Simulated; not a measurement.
# Band edges and screening of 1T-MF₂ layers

How do lattice constant, gap, band edges against the vacuum and out-of-plane screening change with the metal?

**Method.** Plane waves with PAW datasets (the program's set soft_2), PBE with D3(BJ) or D4 dispersion as listed, spin-polarised where a moment is listed. Cell and atoms are relaxed, then single points with 18 Å of vacuum and a dipole correction give the bands along the symmetry path and the vacuum levels; the slope of the dipole p over the fields up to 0.1 V/Å along the normal (atoms held, so electronic screening alone; stronger fields, where run, are left out of the fit) is quoted as p/(ε₀AE), the thickness of a perfect conductor with the same dipole.

Results:

```tsv
layer	upper / lower face	dispersion	moment (μB a cell)	a (Å)	gap (eV)	ionisation energy (eV)	affinity (eV)	work function (eV)	vacuum step (eV)	outer atoms apart (Å)	equivalent conductor (Å)
1T-NiF2	F / F	D3	2.0	3.08	1.54	7.18	5.64	-	0.00	1.97	2.46
1T-MgF2	F / F	D3	-	3.09	7.50	9.78	2.28	-	0.00	1.89	2.06
1T-ZnF2	F / F	D3	-	3.16	4.56	9.06	4.50	-	0.00	1.97	2.33
1T-MnF2	F / F	D3	5.0	3.32	2.32	5.74	3.42	-	0.00	1.94	2.37
1T-CdF2	F / F	D4	-	3.53	3.88	8.81	4.93	-	0.00	2.01	2.36
1T-CaF2	F / F	D3	-	3.59	7.14	8.85	1.71	-	0.00	1.93	2.10
1T-GeF2	F / F	D3	-	3.60	2.74	6.99	4.25	-	0.00	1.98	2.58
1T-HgF2	F / F	D3	-	3.67	1.86	8.18	6.32	-	0.00	2.03	2.51
1T-SnF2	F / F	D3	-	3.89	2.41	6.13	3.72	-	0.00	1.94	2.69
1T-PbF2	F / F	D3	-	3.97	3.45	6.99	3.54	-	0.00	2.01	2.55
```

**Answer.** The rows are sorted by lattice constant, from 3.08 Å (1T-NiF2) to 3.97 Å (1T-PbF2). All of the 10 layers have a gap over 0.05 eV, from 1.54 eV (1T-NiF2) to 7.50 eV (1T-MgF2). The equivalent conductor thickness less the distance between the outer atoms runs from +0.2 to +0.8 Å. The gap shows no steady trend with the lattice constant. Ionisation energies run from 5.74 eV (1T-MnF2) to 9.78 eV (1T-MgF2). 1T-NiF2 and 1T-MnF2 keep a moment.

**Limits.** PBE gaps usually lie under quasiparticle gaps, and spin-orbit coupling and excitons are left out. The layers are built from prototypes, and no phonons were run to test their stability; OH-capped layers and open-shell layers run without spin are not listed. In the rows with elements from Sb on, spin-orbit coupling can change gaps by tenths of an eV. D3 and D4 rows are mixed, which blurs small differences in the lattice constant. Spin-polarised layers come from one ferromagnetic start in the smallest cell, without a Hubbard term, so a missing gap can be the functional's fault. The table is a selection: not every member that was run is listed.

Wall times in the study that this comes from, which may hold more runs than are used here (3 atoms), on shared hosts:

| run | level | formula | k-mesh | cutoff | hardware | runs | wall time |
| --- | --- | --- | --- | --- | --- | --- | --- |
| cell relaxation | PBE-D3(BJ), spin-polarised | NiF2 | 18×18×1 | 420 eV | 2 threads of Intel Xeon at 2.70GHz | 1 | 6 min |
| SCF, bands and DOS | PBE-D3(BJ), spin-polarised | NiF2 | 24×24×1 | 420 eV | 2 threads of Intel Xeon at 2.70GHz | 1 | 35 s |
| SCF and bands | PBE-D3(BJ), spin-polarised | NiF2 | 24×24×1 | 420 eV | 2 threads of Intel Xeon at 2.70GHz | 2 | 40 to 42 s each |
| cell relaxation | PBE-D3(BJ) | MgF2; CaF2; SnF2 | 12×12×1 | 420 eV | 2 threads of AMD EPYC 9R45 (Zen 5) | 3 | 5.6 to 33 s each |
| SCF, bands and DOS | PBE-D3(BJ) | MgF2; CaF2; SnF2 | 18×18×1 | 420 eV | 2 threads of AMD EPYC 9R45 (Zen 5) | 3 | 2.7 to 4.6 s each |
| SCF and bands | PBE-D3(BJ) | MgF2; CaF2; SnF2 | 18×18×1 | 420 eV | 2 threads of AMD EPYC 9R45 (Zen 5) | 6 | 2.8 to 4.6 s each |
| cell relaxation | PBE-D3(BJ) | ZnF2; HgF2 | 12×12×1 to 18×18×1 | 420 eV | 2 threads of Intel Xeon Platinum 8488C (Sapphire Rapids) | 2 | 63 to 68 s each |
| SCF, bands and DOS | PBE-D3(BJ) | ZnF2; HgF2 | 18×18×1 to 24×24×1 | 420 eV | 2 threads of Intel Xeon Platinum 8488C (Sapphire Rapids) | 2 | 8.6 s each |
| SCF and bands | PBE-D3(BJ) | ZnF2; HgF2 | 18×18×1 to 24×24×1 | 420 eV | 2 threads of Intel Xeon Platinum 8488C (Sapphire Rapids) | 4 | 8.9 to 9.3 s each |
| cell relaxation | PBE-D3(BJ), spin-polarised | MnF2 | 12×12×1 | 420 eV | 2 threads of AMD EPYC 7R43 (Zen 3) | 1 | 3 min |
| SCF, bands and DOS | PBE-D3(BJ), spin-polarised | MnF2 | 18×18×1 | 420 eV | 2 threads of AMD EPYC 7R43 (Zen 3) | 2 | 50 to 55 s each |
| SCF and bands | PBE-D3(BJ), spin-polarised | MnF2 | 18×18×1 | 420 eV | 2 threads of AMD EPYC 7R43 (Zen 3) | 4 | 35 to 37 s each |
| cell relaxation | PBE-D4 | CdF2 | 12×12×1 | 420 eV | 2 threads of Arm Neoverse V2 | 1 | 69 s |
| SCF, bands and DOS | PBE-D4 | CdF2 | 18×18×1 | 420 eV | 2 threads of Arm Neoverse V2 | 2 | 23 to 24 s each |
| SCF and bands | PBE-D4 | CdF2 | 18×18×1 | 420 eV | 2 threads of Arm Neoverse V2 | 4 | 15 to 16 s each |
| SCF | LDA | CdF2 | 12×12×1 | 420 eV | 2 threads of Arm Neoverse V2 | 2 | 5.7 s each |
| SCF | PBE | CdF2 | 12×12×1 | 420 eV | 2 threads of Arm Neoverse V2 | 2 | 5.8 to 5.9 s each |
| SCF | r2SCAN | CdF2 | 12×12×1 | 500 eV | 2 threads of Arm Neoverse V2 | 2 | 15 to 16 s each |
| SCF | HSE06 | CdF2 | 12×12×1 | 420 eV | 2 threads of Arm Neoverse V2 | 2 | 3.3 min each |
| cell relaxation | PBE-D3(BJ) | GeF2; PbF2 | 12×12×1 to 18×18×1 | 420 eV | 2 threads of Arm Neoverse V2 | 2 | 71 s to 2.4 min each |
| SCF, bands and DOS | PBE-D3(BJ) | GeF2; PbF2 | 18×18×1 to 24×24×1 | 420 eV | 2 threads of Arm Neoverse V2 | 3 | 14 to 22 s each |
| SCF and bands | PBE-D3(BJ) | GeF2; PbF2 | 18×18×1 to 24×24×1 | 420 eV | 2 threads of Arm Neoverse V2 | 6 | 14 to 15 s each |
| SCF and bands | PBE, spin-orbit | PbF2 | 12×12×1 | 420 eV | 2 threads of Arm Neoverse V2 | 2 | 47 to 48 s each |

[Logs are printed without paths, hosts, clocks, repeated set-up lines and the standing remarks that a program may print on its own settings, such as how far it seeks lower states.]
